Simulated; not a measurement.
# Stack of Ta2CS2 MXene under honeycomb GaN, shifted by a third of the diagonal in a perpendicular field, part 2 of 3

Wanted: the out-of-plane response of the stack of Ta2CS2 MXene under honeycomb GaN, shifted by a third of the diagonal. A positive field points along +c.

Plane-wave DFT, PBE-D4, built-in PAW.

So far. Step 2 (Relaxing the slab): The lattice constant a goes from 3.218 to 3.243 Å.

### 3. Single point, field 0, start network

A sawtooth potential applies the field, turning back in the middle of the vacuum. With the dipole correction the typed value is the field outside the slab. The induced dipole is small, so the SCF threshold is tight.

The cell differs from the one that the last finished run ended in (c 49.416 → 26.629 Å).

The input, input.yaml:

```yaml
crystal:
  lattice:
    - [3.2434399647, 0.0, 0.0]
    - [-1.6217199823, 2.8089014051, 0.0]
    - [0.0, 0.0, 26.629223726]
  atoms:
    - { symbol: S, position: [0.3333333333, 0.6666666667, 0.3379745535] }
    - { symbol: Ta, position: [0.6666666667, 0.3333333333, 0.3993296466] }
    - { symbol: C, position: [0.0, 0.0, 0.4439594984] }
    - { symbol: Ta, position: [0.3333333333, 0.6666666667, 0.48867872] }
    - { symbol: S, position: [0.6666666667, 0.3333333333, 0.549861519] }
    - { symbol: "N", position: [0.0, 0.0, 0.6620254465] }
    - { symbol: Ga, position: [0.6666666667, 0.3333333333, 0.6600002084] }
kpoints:
  mp_grid: { grid: [18, 18, 1] }
  band_path:
    path: [[0, 0, 0], [0.5, 0, 0], [0.33333333, 0.33333333, 0], [0, 0, 0]]
    npoints: 16
hamiltonian:
  xc: pbe
  dispersion: d4
scf:
  occupations: { method: fermi_dirac, width: 0.05 }
  convergence: { dr2_threshold: 1.0e-10 }
efield:
  axis: 3
  dipole_correction: true
  ramp_position: 0.97
  ramp_width: 0.06
  amplitude: 0
output:
  dos: { projected: true, e_range: [-6, 5] }
  bader: true
  write_potential: true
  write_density: true
  volumetric_format: npy
  elf: true
```

Launch:

```bash
dft run input.yaml --threads 2 --pin off --max-ram 3072MiB --backend cpu --events-out ev --progress --plain --runs-dir out
```

Numbers of over 12 decimals in the logs are rounded to 6 here.

Log:

```text
[...]
Crystal: 7 atoms, lattice volume = 242.606 Å³
Basis set: ecut = 420 eV, 4841 PW (Γ)
Bands: 37, of which v1, the nominal top of the filled ones, is band 30 counted from 1 (29 counted from 0)
Symmetry: 6 space group operations
[...]
k-points: 37 of 324 (time reversal used)
[...]
SCF iter   1: F=—  HF=-26093.409264 eV  |F-HF|=—  |Δ(HF+E_count)|=         —  Δρ=3.06e-3  dr2=1.31e-1  ethr=1.77e-3  p=0.057 e·Å  D=4.22e-2 V/Å  ΔV_dip=-1.12 eV  dr2_dipole=3.64e-2  V_vac-E_F(+/−)=4.58/5.70 eV  ⟨swp⟩=9.2  Hψ=7151  notcnv=0  defer=9
efield: sawtooth ramp at fractional position 0.9700 (set: `efield.ramp_position`, or a place that a band, a saddle search or an elastic batch's reference lends), width 0.0600; the density the first Hamiltonian is built on has a dipole p = 0.057 e·Å; the dipole correction subtracts the counter field D = 4.22e-2 V/Å, which shifts the + side's vacuum level by -1.12 eV against the − side's; the planar-averaged density in the ramp window peaks in size at 2.0e-5 e/Å³
[...]
SCF iter   2: F=—  HF=-26093.429813 eV  |F-HF|=—  |Δ(HF+E_count)|=   2.05e-2  Δρ=5.03e-3  dr2=5.13e-1  ethr=2.18e-4  p=-0.044 e·Å  D=-3.31e-2 V/Å  ΔV_dip=0.88 eV  dr2_dipole=2.46e-1  V_vac-E_F(+/−)=5.93/5.05 eV  ⟨swp⟩=4.1  Hψ=3246  notcnv=0  defer=47  recentre
[...]
SCF iter  12: F=-26093.386212 eV  HF=-26093.386212 eV  |F-HF|=5.82e-11  |Δ(HF+E_count)|=  2.55e-11  Δρ=1.11e-7  dr2=4.49e-11  ethr=1.00e-12  p=0.001 e·Å  D=9.13e-4 V/Å  ΔV_dip=-0.02 eV  dr2_dipole=9.70e-13  V_vac-E_F(+/−)=5.34/5.36 eV  ⟨swp⟩=12.0  Hψ=4433  notcnv=0
SCF 1 converged in 12 iterations: F = -26093.386212 eV  dr2 = 4.49e-11
[...]
NSCF: frozen V_eff on 49 k-points
efield: sawtooth ramp at fractional position 0.9700 (kept from the solve that this one continues, or follows in the run), width 0.0600; the density the first Hamiltonian is built on has a dipole p = 0.001 e·Å; the dipole correction subtracts the counter field D = 9.13e-4 V/Å, which shifts the + side's vacuum level by -0.02 eV against the − side's; the planar-averaged density in the ramp window peaks in size at 3.3e-6 e/Å³
[...]
SCF converged after 12 iterations
Free energy (F): -26093.386212 eV
[...]
Internal energy: -26093.374340 eV  (E = F + TS)
E sigma→0 (E₀):  -26093.380276 eV
Entropy (-TS):   -0.011872 eV (-1.696 meV/atom)
Fermi energy:    2.058713 eV
Dipole field:    D = 0.000914 V/Å  (p = 0.001226 e·Å, saw-weighted, corrected)
Work function:   Φ+ = 5.3405 eV   Φ− = 5.3649 eV
Levels:          The Fermi level and band energies are counted from a zero that moves with the ramp; work functions are not
[...]
--- Band table (eV; the first three rows and the last of 37) ---
  k-point 0: bands = [... 26 lower, 1.3810, 1.5507, 1.5507, 1.8237, 1.8237, 1.8862, 3.8927, 3.8927, ... 3 higher]
  k-point 1: bands = [... 26 lower, 1.0779, 1.2757, 1.4957, 1.6666, 2.0829, 2.2464, 3.8661, 3.9677, ... 3 higher]
  k-point 2: bands = [... 26 lower, 0.6950, 0.7881, 1.3248, 1.4052, 2.3731, 2.5999, 3.8585, 4.2248, ... 3 higher]
  k-point 36: bands = [... 26 lower, -1.6293, -1.4377, 1.8217, 2.9094, 2.9979, 3.0214, 5.0108, 5.1371, ... 3 higher]
--- Bader charges: 7 sites ---
  site symbol  charge [e]  shift [e]
     0      S     -0.8559     0.0026
     1     Ta      1.8368     0.0043
     2      C     -1.9577     0.0034
     3     Ta      1.8231     0.0043
     4      S     -0.8923     0.0026
     5      N     -1.4859     0.0123
     6     Ga      1.5319     0.0123
  estimated error of the sums over rays = 7.5e-4 e
```

Wall time 69 s (2 threads of AMD EPYC 7B13 (Zen 3), shared host); peak memory 0.76 GiB; 2.3 min of CPU time.

Reading the cycles: dr2 is the Hartree energy of the density residual (eV), the measure of convergence; HF is the Harris–Foulkes estimate of the energy, which meets the free energy F at convergence.

This step gave:

```yaml
energy_at_zero_smearing: -26093.3803 eV
work_function_upper_face: 5.341 eV
work_function_lower_face: 5.365 eV
dipole_along_the_normal: 0.001226 e·Å
step_between_the_vacuum_levels: -0.02434 eV
```

Running mean over a fixed 2.5 Å (it still follows the layers) of the planar mean; the ramp of the sawtooth is left out. Electron's electrostatic potential energy less the Fermi level against z:

```tsv
z (Å)	electron's electrostatic potential energy less the Fermi level (eV)
3.5	5.36
4.0	5.36
4.5	5.36
5.0	5.36
5.5	5.36
6.0	5.34
6.5	5.25
7.0	4.77
7.5	3.03
8.0	0.501
8.5	-1.90
9.0	-4.72
9.5	-8.62
10.0	-10.8
10.5	-11.3
11.0	-12.0
11.5	-12.7
12.0	-12.8
12.5	-12.3
13.0	-11.6
13.5	-11.1
14.0	-9.65
14.5	-5.95
15.0	-2.85
15.5	-1.00
16.0	-0.250
16.5	-1.54
17.0	-3.36
17.5	-3.86
18.0	-3.50
18.5	-1.77
19.0	1.62
19.5	4.27
20.0	5.10
20.5	5.28
21.0	5.33
21.5	5.34
22.0	5.34
22.5	5.34
23.0	5.34
23.5	5.34
```

The density of states has structure finer than the step of the table below, so its rows give means over 0.25 eV, whole bins alone (the curve runs from -6 to 1.99 eV). Peaks (eV: height): -5.780: 7.27, -4.730: 12.8, -4.590: 8.30, -4.070: 6.51, -3.960: 5.67, -2.580: 6.89, -0.380: 5.71.

Table of density of states by energy, zero at the Fermi level; means over each step:

energy (eV), density of states (states/eV a cell) and a bar from the least value:
```
    -5.75        5.8 #####################
    -5.50        3.4 ###########
    -5.25        1.8 ###
    -5.00        4.9 ##################
    -4.75        7.6 ##############################
    -4.50        5.5 ####################
    -4.25        4.2 ##############
    -4.00        4.6 ################
    -3.75        3.4 ##########
    -3.50        4.0 #############
    -3.25        4.0 #############
    -3.00        4.5 ###############
    -2.75        5.4 ####################
    -2.50        6.2 #######################
    -2.25        4.4 ###############
    -2.00        2.3 #####
    -1.75        2.0 ####
    -1.50        4.1 ##############
    -1.25        2.9 ########
    -1.00        2.7 #######
    -0.75        2.8 ########
    -0.50        3.5 ###########
    -0.25        1.9 ####
     0.00        1.4 #
     0.25        1.7 ##
     0.50        1.3 #
     0.75        1.2 
     1.00        1.4 #
     1.25        1.2 
     1.50        1.8 ###
     1.75        2.8 #######
```

Projected DOS per atom over height of the atomic layer and energy from the Fermi level. Layers: S Ta C Ta S GaN from below.

Values in states/eV, 22 rows by 6 columns, each cell a mean:
```
0.14 1.23 0.33 1.24 0.13 0.02
0.11 0.61 0.13 0.63 0.10 0.01
0.13 0.44 0.07 0.46 0.12 0.01
0.14 0.40 0.07 0.40 0.13 0.02
0.21 0.44 0.10 0.44 0.20 0.03
0.24 0.34 0.12 0.37 0.22 0.11
0.16 0.26 0.10 0.27 0.20 0.83
0.19 0.40 0.10 0.41 0.26 0.77
0.26 0.31 0.14 0.34 0.31 0.64
0.70 0.36 0.30 0.34 0.63 0.68
0.41 0.24 0.09 0.18 0.21 0.46
0.94 0.46 0.11 0.42 0.50 0.70
1.70 0.67 0.26 0.74 1.33 0.58
1.27 0.46 0.31 0.56 1.33 0.44
1.07 0.47 0.23 0.45 1.00 0.36
0.96 0.50 0.26 0.48 0.95 0.31
0.85 0.78 0.46 0.65 1.12 0.34
0.63 0.74 0.94 0.70 0.69 0.30
1.07 1.47 2.39 1.37 0.81 0.20
0.67 0.53 0.54 0.57 0.85 0.14
0.32 0.37 0.57 0.44 0.53 0.30
0.62 0.60 0.76 0.66 0.80 0.66
```
Columns: height of the atomic layer (Å) from 9 to 17.6 (not evenly spaced); rows upwards: energy from the Fermi level (eV) from -5.96 to 1.96.

Electronic bands along the path, in eV, zero at the Fermi level:

```tsv
point	band 27	band 28	band 29	band 30	band 31	band 32	band 33	band 34
Γ	-0.68	-0.51	-0.51	-0.23	-0.23	-0.17	1.83	1.83
halfway	-1.80	-1.70	-1.41	-1.21	0.97	1.27	1.81	2.71
M	-2.36	-2.20	-1.58	-0.38	1.55	2.59	3.12	3.31
halfway	-3.11	-2.84	-0.91	-0.24	1.90	2.23	2.34	3.53
K	-3.69	-3.50	-0.24	0.85	0.94	0.96	2.95	3.08
halfway	-2.38	-2.03	-1.35	-0.34	-0.18	2.09	2.40	2.87
Γ	-0.68	-0.51	-0.51	-0.23	-0.23	-0.17	1.83	1.83
```

ELF in the ca plane at fractional y = 0.333, with atoms of Ta and S and Ga within 0.2 Å of it. It is the smooth field of the valence electrons, not physical close to the nuclei.

Values, 5 rows by 16 columns, each cell a mean:
```
0.38 0.50 0.31 0.21 0.67 0.78 0.41 0.19 0.20 0.17 0.03 0.00 0.00 0.00 0.00 0.00
0.47 0.46 0.24 0.29 0.60 0.44 0.56 0.13 0.10 0.16 0.03 0.00 0.00 0.00 0.00 0.00
0.40 0.52 0.30 0.21 0.67 0.78 0.42 0.18 0.19 0.17 0.03 0.00 0.00 0.00 0.00 0.00
0.43 0.30 0.51 0.23 0.31 0.41 0.10 0.36 0.49 0.24 0.03 0.00 0.00 0.00 0.00 0.00
0.44 0.31 0.52 0.22 0.29 0.38 0.09 0.37 0.51 0.25 0.04 0.00 0.00 0.00 0.00 0.00
```
Columns run along c (16.0 Å, from fractional 0.36 to 0.96 of the cell), rows up along a (3.2 Å). Atoms in or near the plane, at fractional coordinates: Ta at (0.40, 0.67), S at (0.55, 0.67), Ga at (0.66, 0.67).

Electrostatic potential energy in the ca plane at fractional y = 0.333, with atoms of Ta and S and Ga within 0.2 Å of it. With pseudopotentials it is smooth inside the atoms' cores, unlike the true potential.

Ten even steps from '0' (-37 eV) to '9' (7 eV), each cell a mean:
```
75223688877875458999755579999999999999999999
61000378888740005898544458999999999999999999
50000268888720204887434447999999999999999999
62000378888741016898544458999999999999999999
75324688777776568999865689999999999999999999
88777887655788899999988899999999999999999999
88888887544688999999998999999999999999999999
88777887655788899999988899999999999999999999
```
Columns run along c (16.0 Å, from fractional 0.36 to 0.96 of the cell; values clipped at the 3rd and 97th percentile), rows up along a (3.2 Å). Atoms in or near the plane, at fractional coordinates: Ta at (0.40, 0.67), S at (0.55, 0.67), Ga at (0.66, 0.67).

Valence density in the ca plane at fractional y = 0.333, with atoms of Ta and S and Ga within 0.2 Å of it. It is the smooth field of the valence electrons, not physical close to the nuclei.

Ten steps, logarithmic in the rise over the least value, from '0' (0 e/Å³) to '9' (35 e/Å³), each cell a mean:
```
00111133321111112222100012221000000000000000
00001355531100112322210015762000000000000000
00001355542100112212210027983000000000000000
00001355531100112322210014752000000000000000
00111123321111111222100011221000000000000000
01111111111112211111000001111000000000000000
01121111112222211000000001111000000000000000
01111111111111111111000001111000000000000000
```
Columns run along c (16.0 Å, from fractional 0.30 to 0.91 of the cell), rows up along a (3.2 Å). Atoms in or near the plane, at fractional coordinates: Ta at (0.40, 0.67), S at (0.55, 0.67), Ga at (0.66, 0.67).

The work function of the upper face is 5.34 eV.

### 4. Single point, field 0.03 V/Å

Changes to input.yaml since step 3:

```diff
@@ -29,6 +29,4 @@
   ramp_width: 0.06
-  amplitude: 0
+  amplitude: 0.03
 output:
-  dos: { projected: true, e_range: [-6, 5] }
-  bader: true
   write_potential: true
@@ -36,2 +34 @@
   volumetric_format: npy
-  elf: true
```

Log:

```text
[...]
Crystal: 7 atoms, lattice volume = 242.606 Å³
Basis set: ecut = 420 eV, 4841 PW (Γ)
Bands: 37, of which v1, the nominal top of the filled ones, is band 30 counted from 1 (29 counted from 0)
Symmetry: 6 space group operations
[...]
k-points: 37 of 324 (time reversal used)
[...]
k-point 0: bands = [... 26 lower, 1.3811, 1.5571, 1.5571, 1.8234, 1.8234, 1.8863, 3.8927, 3.8927, ... 3 higher]
  k-point 1: bands = [... 26 lower, 1.0778, 1.2817, 1.5024, 1.6669, 2.0826, 2.2462, 3.8662, 3.9677, ... 3 higher]
  k-point 2: bands = [... 26 lower, 0.6947, 0.7916, 1.3315, 1.4055, 2.3729, 2.5997, 3.8585, 4.2248, ... 3 higher]
  k-point 36: bands = [... 26 lower, -1.6270, -1.4418, 1.8287, 2.9097, 2.9975, 3.0213, 5.0112, 5.1366, ... 3 higher]
[key lines of the parts left out:]
SCF converged after 16 iterations
Free energy (F): -26093.386489 eV
Fermi energy:    2.059511 eV
Dipole field:    D = 0.012868 V/Å  (p = 0.017252 e·Å, saw-weighted, corrected)
```

Elapsed: 33 s, on 2 threads; peak memory 0.74 GiB; 66 s of CPU time.

The dipole is 0.0173 e·Å, 0.0160 e·Å from its value without field.

### 5. Single point, field -0.03 V/Å

Changes to input.yaml since step 4:

```diff
@@ -29,3 +29,3 @@
   ramp_width: 0.06
-  amplitude: 0.03
+  amplitude: -0.03
 output:
```

Log:

```text
[...]
Crystal: 7 atoms, lattice volume = 242.606 Å³
Basis set: ecut = 420 eV, 4841 PW (Γ)
Bands: 37, of which v1, the nominal top of the filled ones, is band 30 counted from 1 (29 counted from 0)
Symmetry: 6 space group operations
[...]
k-points: 37 of 324 (time reversal used)
[...]
k-point 0: bands = [... 26 lower, 1.3808, 1.5440, 1.5440, 1.8241, 1.8241, 1.8861, 3.8927, 3.8927, ... 3 higher]
  k-point 1: bands = [... 26 lower, 1.0780, 1.2695, 1.4888, 1.6663, 2.0832, 2.2465, 3.8660, 3.9677, ... 3 higher]
  k-point 2: bands = [... 26 lower, 0.6952, 0.7846, 1.3178, 1.4050, 2.3734, 2.6002, 3.8586, 4.2248, ... 3 higher]
  k-point 36: bands = [... 26 lower, -1.6317, -1.4336, 1.8145, 2.9090, 2.9984, 3.0215, 5.0103, 5.1377, ... 3 higher]
[key lines of the parts left out:]
SCF converged after 17 iterations
Free energy (F): -26093.386416 eV
Fermi energy:    2.057945 eV
Dipole field:    D = -0.011022 V/Å  (p = -0.014778 e·Å, saw-weighted, corrected)
```

The job ended after 35 s (2 threads; peak memory 0.71 GiB; 68 s of CPU time).

The dipole is -0.0148 e·Å, -0.0160 e·Å from its value without field.

### 6. Single point, field 0.15 V/Å

Changes to input.yaml since step 5:

```diff
@@ -27,5 +27,5 @@
   dipole_correction: true
-  ramp_position: 0.97
-  ramp_width: 0.06
-  amplitude: -0.03
+  ramp_position: 0.9574
+  ramp_width: 0.0895
+  amplitude: 0.15
 output:
```

Log:

```text
[...]
Crystal: 7 atoms, lattice volume = 242.606 Å³
Basis set: ecut = 420 eV, 4841 PW (Γ)
Bands: 37, of which v1, the nominal top of the filled ones, is band 30 counted from 1 (29 counted from 0)
Symmetry: 6 space group operations
[...]
k-points: 37 of 324 (time reversal used)
[...]
k-point 0: bands = [... 26 lower, 1.3768, 1.5760, 1.5760, 1.8172, 1.8172, 1.8817, 3.8879, 3.8879, ... 3 higher]
  k-point 1: bands = [... 26 lower, 1.0726, 1.2988, 1.5222, 1.6633, 2.0764, 2.2405, 3.8616, 3.9629, ... 3 higher]
  k-point 2: bands = [... 26 lower, 0.6889, 0.7995, 1.3515, 1.4016, 2.3670, 2.5935, 3.8536, 4.2200, ... 3 higher]
  k-point 36: bands = [... 26 lower, -1.6231, -1.4628, 1.8498, 2.9062, 2.9908, 3.0157, 5.0082, 5.1295, ... 3 higher]
[key lines of the parts left out:]
SCF converged after 16 iterations
Free energy (F): -26093.392408 eV
Fermi energy:    2.057844 eV
Dipole field:    D = 0.060737 V/Å  (p = 0.081432 e·Å, saw-weighted, corrected)
```

The job ended after 33 s (2 threads; peak memory 0.75 GiB).

The dipole is 0.0814 e·Å, 0.0802 e·Å from its value without field.

### 7. Atoms held, field 0.25 V/Å

Changes to input.yaml since step 6:

```diff
@@ -29,3 +29,3 @@
   ramp_width: 0.0895
-  amplitude: 0.15
+  amplitude: 0.25
 output:
```

Log:

```text
[...]
Crystal: 7 atoms, lattice volume = 242.606 Å³
Basis set: ecut = 420 eV, 4841 PW (Γ)
Bands: 37, of which v1, the nominal top of the filled ones, is band 30 counted from 1 (29 counted from 0)
Symmetry: 6 space group operations
[...]
k-points: 37 of 324 (time reversal used)
[...]
k-point 0: bands = [... 26 lower, 1.3740, 1.5903, 1.5903, 1.8131, 1.8131, 1.8787, 3.8848, 3.8848, ... 3 higher]
  k-point 1: bands = [... 26 lower, 1.0692, 1.3118, 1.5373, 1.6612, 2.0722, 2.2366, 3.8587, 3.9598, ... 3 higher]
  k-point 2: bands = [... 26 lower, 0.6849, 0.8060, 1.3667, 1.3993, 2.3631, 2.5890, 3.8503, 4.2169, ... 3 higher]
  k-point 36: bands = [... 26 lower, -1.6194, -1.4792, 1.8660, 2.9042, 2.9862, 3.0119, 5.0064, 5.1246, ... 3 higher]
[key lines of the parts left out:]
SCF converged after 17 iterations
Free energy (F): -26093.403230 eV
Fermi energy:    2.057446 eV
Dipole field:    D = 0.100708 V/Å  (p = 0.135021 e·Å, saw-weighted, corrected)
```

Elapsed: 35 s, on 2 threads; peak memory 0.73 GiB; 70 s of CPU time.

The dipole is 0.135 e·Å, 0.134 e·Å from its value without field.

### 8. Atoms held, field -0.25 V/Å

Changes to input.yaml since step 7:

```diff
@@ -29,4 +29,6 @@
   ramp_width: 0.0895
-  amplitude: 0.25
+  amplitude: -0.25
 output:
+  dos: { projected: true, e_range: [-6, 5] }
+  bader: true
   write_potential: true
@@ -34 +36,2 @@
   volumetric_format: npy
+  elf: true
```

Log:

```text
[...]
Crystal: 7 atoms, lattice volume = 242.606 Å³
Basis set: ecut = 420 eV, 4841 PW (Γ)
Bands: 37, of which v1, the nominal top of the filled ones, is band 30 counted from 1 (29 counted from 0)
Symmetry: 6 space group operations
[...]
k-points: 37 of 324 (time reversal used)
[...]
k-point 36: bands = [... 26 lower, -1.6408, -1.3936, 1.7640, 2.9159, 3.0115, 3.0319, 5.0160, 5.1516, ... 3 higher]
--- Bader charges: 7 sites ---
  site symbol  charge [e]  shift [e]
     0      S     -0.8448     0.0026
     1     Ta      1.8382     0.0043
     2      C     -1.9577     0.0034
     3     Ta      1.8226     0.0043
     4      S     -0.8939     0.0026
     5      N     -1.4927     0.0123
     6     Ga      1.5283     0.0123
  estimated error of the sums over rays = 7.8e-4 e
[key lines of the parts left out:]
SCF converged after 17 iterations
Free energy (F): -26093.402559 eV
Fermi energy:    2.062267 eV
Dipole field:    D = -0.098360 V/Å  (p = -0.131874 e·Å, saw-weighted, corrected)
```

Wall time 75 s (2 threads); peak memory 0.74 GiB.

The dipole is -0.132 e·Å, -0.133 e·Å from its value without field.

[end of part 2 of 3]

[Logs are printed without paths, hosts, clocks, repeated set-up lines and the standing remarks that a program may print on its own settings, such as how far it seeks lower states.]

[Hosts, paths, dates, database ids (printed as entryN), source tags and the programs' standing remarks are cut or masked in the printed files.]

[Maps of the electrostatic potential energy from the program leave out the sawtooth potential of an applied field or a dipole correction, so their vacuum need not be flat; planar profiles and work functions include it.]

[The density of states shown here was stored with 400 of the rows of the run's finer table, so its peaks can read low, often by over a quarter, or be missed, and its means over a window can be off by a tenth or more.]
